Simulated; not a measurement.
# C(111) with OH on 25 % of the top atoms and H on the rest: bands and core levels, part 4 of 4

Aim: core-level components, unfolded bands and work function of C(111) with OH on 25 % of the top atoms and H on the rest.

DFT, PBE, plane-wave PAW, scalar-relativistic; PAW set soft_1.

So far, gap on the k-mesh (eV): step 2 (relaxation) 2.86; step 3 (layer-resolved bands, DOS and potential) 2.86.

## Step 7: Z+1 stand-in on atom 18

System of this step: H8C23NO. The cell holds 33 atoms: 8 H, 1 O, 23 C and 1 N. Cell: a = 5.044 Å, b = 5.044 Å, c = 21.514 Å, α = 90.0°, β = 90.0°, γ = 60.0°. It derives from C. Regions: ad, 5 atoms (1 O and 4 H); L1, 4 atoms (4 C); L2, 4 atoms (4 C); L3, 4 atoms (4 C); mid, 4 atoms (1 N and 3 C); rest, 12 atoms (8 C and 4 H). Vacuum lies along c.

The same swap on atom 18.

The input, input.yaml:

```yaml
crystal:
  lattice:
    - [5.044499777, 0.0, 0.0]
    - [2.5222498885, 4.3686649563, 0.0]
    - [0.0, 0.0, 21.5136689229]
  atoms:
    - { symbol: H, position: [0.0995278471, 0.0855132236, 0.6759612132] }
    - { symbol: O, position: [-0.0110002066, -0.0106853473, 0.6594640159] }
    - { symbol: H, position: [0.5057942567, -0.0003999929, 0.6428522553] }
    - { symbol: H, position: [-0.0004334381, 0.5051243896, 0.6428416199] }
    - { symbol: H, position: [0.4994900669, 0.4988412931, 0.6428378978] }
    - { symbol: C, position: [-0.0005089176, -0.0006588685, 0.5925499687] }
    - { symbol: C, position: [0.499575412, 0.0003351532, 0.5915054069] }
    - { symbol: C, position: [0.000403464, 0.499436586, 0.5915128326] }
    - { symbol: C, position: [0.4997971995, 0.4995934967, 0.5916505983] }
    - { symbol: C, position: [0.8327196616, 0.3336647001, 0.5689097471] }
    - { symbol: C, position: [0.3333705858, 0.3333083285, 0.5686395643] }
    - { symbol: C, position: [0.8330528083, 0.8328757397, 0.5688376402] }
    - { symbol: C, position: [0.3337831796, 0.8325661378, 0.5689309566] }
    - { symbol: C, position: [0.8336965346, 0.3326614698, 0.4967360404] }
    - { symbol: C, position: [0.333311282, 0.3332586818, 0.4966221269] }
    - { symbol: C, position: [0.8336693126, 0.8336363527, 0.4967075825] }
    - { symbol: C, position: [0.3327074054, 0.8336585463, 0.496742375] }
    - { symbol: "N", position: [0.1666618084, 0.1666332038, 0.4727253679] }
    - { symbol: C, position: [0.6666647062, 0.1666978666, 0.4727298816] }
    - { symbol: C, position: [0.1667313956, 0.6666301092, 0.4727339065] }
    - { symbol: C, position: [0.6666733907, 0.6666366286, 0.4728963346] }
    - { symbol: C, position: [0.166666667, 0.166666667, 0.400901033] }
    - { symbol: C, position: [0.666666667, 0.166666667, 0.400901033] }
    - { symbol: C, position: [0.166666667, 0.666666667, 0.400901033] }
    - { symbol: C, position: [0.666666667, 0.666666667, 0.400901033] }
    - { symbol: C, position: [0.0, 0.0, 0.376969639] }
    - { symbol: C, position: [0.5, 0.0, 0.376969639] }
    - { symbol: C, position: [0.0, 0.5, 0.376969639] }
    - { symbol: C, position: [0.5, 0.5, 0.376969639] }
    - { symbol: H, position: [0.0, 0.0, 0.325374534] }
    - { symbol: H, position: [0.5, 0.0, 0.325374534] }
    - { symbol: H, position: [0.0, 0.5, 0.325374534] }
    - { symbol: H, position: [0.5, 0.5, 0.325374534] }
kpoints:
  mp_grid: { grid: [6, 6, 1] }
scf:
  occupations: { method: fermi_dirac, width: 0.02 }
  n_extra_bands: 25
hamiltonian:
  xc: pbe
  pseudopotentials: { kind: paw, paw: { folder: soft_1 } }
output:
  forces: true
  write_potential: true
  volumetric_format: []
efield:
  axis: 3
  dipole_correction: true
```

The run is started by

```sh
$ dft run input.yaml --threads 4 --pin off --max-ram 11264MiB --backend cpu --events-out ev --progress --plain --runs-dir out
```

Numbers of over 12 decimals in the logs are rounded to 6 here.

The program printed:

```text
[...]
Crystal: 33 atoms, lattice volume = 474.112 Å³
Basis set: ecut = 420 eV, 9317 PW (Γ), exchange–correlation on 72×72×288 points (8 copies of the dense FFT grid, shifted against one another)
Bands: 81, of which v1, the nominal top of the filled ones, is band 56 counted from 1 (55 counted from 0)
Symmetry: 1 space group operations
[...]
k-point 1: bands = [... 52 lower, -1.4984, -1.1233, -0.7362, 3.8257, 4.0255, 4.1530, 5.1469, 5.4923, ... 21 higher]
  k-point 2: bands = [... 52 lower, -1.9962, -1.7397, -1.3608, 4.1572, 4.3891, 4.6006, 5.4232, 5.6717, ... 21 higher]
  k-point 19: bands = [... 52 lower, -2.1196, -2.0616, -1.6258, 4.2684, 4.7271, 5.1171, 5.3821, 5.5834, ... 21 higher]
[key lines of the parts left out:]
SCF converged after 18 iterations
Free energy (F): -6844.396062 eV
Fermi energy:    4.132247 eV
Dipole field:    D = 0.019174 V/Å  (p = 0.050239 e·Å, saw-weighted, corrected)
Work function:   Φ+ = 2.1249 eV   Φ− = 2.5368 eV (in doubt: plateau slope 1.3e-2 eV/Å)
```

Run time: 1.9 min. Hardware: 4 threads of Intel Xeon at 2.50GHz (Skylake/Cascade Lake), shared host; peak memory 1.4 GiB.

Numbers from this step:

- free energy: -6844.3961 eV
- energy at zero smearing: -6844.3922 eV
- smearing term TS: 0.007630 eV
- Fermi energy: 4.132 eV

## Step 8: Shifts from the Z+1 runs

An atom with a screened core hole acts like the next element, so the difference of two such total energies is the shift between the two sites; positive is more bound. Shifts count from the last listed atom of each element.

```tsv
atom	region	replaced by	shell meant	free energy (eV)	shift (eV)
C6	layer 1	N	1s	-6843.492	+0.90
C9	layer 1	N	1s	-6844.748	-0.35
C10	layer 2	N	1s	-6844.378	+0.02
C18	middle	N	1s	-6844.396	+0.00
```

The stand-in's nearest image is 5.0 Å away. The method gives no absolute levels and the same shift for every shell of an atom.

## Step 9: Outcome

```json
{"ionisation potential": "4.20 eV (upper face; lower face 3.68 eV)", "electron affinity (Kohn–Sham)": "1.34 eV (slab's lowest empty level against the upper vacuum)", "C core shifts among the listed atoms, from the last listed one": "-0.35 to +0.90 eV"}
```

**Reading.** The valence top of C(111) with OH on 25 % of the top atoms and H on the rest lies 4.20 eV (upper face; lower face 3.68 eV) below the vacuum and the lowest empty level 1.34 eV below the vacuum of the upper face. That empty level sits on the lower face (82 % of its weight), so it is a surface level and no edge of the bulk's conduction band; it lies 0.81 eV below the vacuum of that face. These regions are too coarse for a count of the upper face's surface states. The upper face's value lies 0.52 eV above that of the hydrogen-covered lower face; the difference is the dipole step of the groups. Core shifts by the Z+1 route: C -0.35 to +0.90 eV. Among the sites run, the most bound C 1s level is that of C6 (layer 1), bonded to 3 C and 1 O; the least bound, 1.26 eV shallower, that of C9 (layer 1), bonded to 3 C and 1 H. That is the order that electronegative neighbours give as a rule, though screening of the hole enters too. With the next element in place the extra electron enters the lowest empty band of the cell, and its attraction to the stand-in enters the order. At 21.2 eV the valence spectrum has its highest listed peaks within 10.8 eV at 2.5 eV (C 2p), 2.9 eV (C 2p), 4.4 eV (C 2p), 4.9 eV (C 2p) and 6.0 eV (C 2p). At 1486.7 eV the valence spectrum has its highest listed peaks within 23.1 eV at 11.0 eV (C 2s), 14.6 eV (C 2s), 15.5 eV (C 2s), 15.9 eV (C 2s) and 21.6 eV (O 2s). The shell named is the one with most of the intensity, cross sections included, not always the one with most states there. The slab's own atoms span 4.6 Å, so bulk bands appear as a few quantum-well levels, and states of the two faces can mix. The program warns of density or levels in the vacuum in some of these runs, so vacuum levels and energy differences can be a little off. The affinity uses the Kohn–Sham gap, which is too small, so the true affinity is lower and the true ionisation potential usually higher.

[Logs are printed without paths, hosts, clocks, repeated set-up lines and the standing remarks that a program may print on its own settings, such as how far it seeks lower states.]

[Hosts, paths, dates, database ids (printed as entryN), source tags and the programs' standing remarks are cut or masked in the printed files.]

[Maps of the electrostatic potential energy from the program leave out the sawtooth potential of an applied field or a dipole correction, so their vacuum need not be flat; work functions include it.]
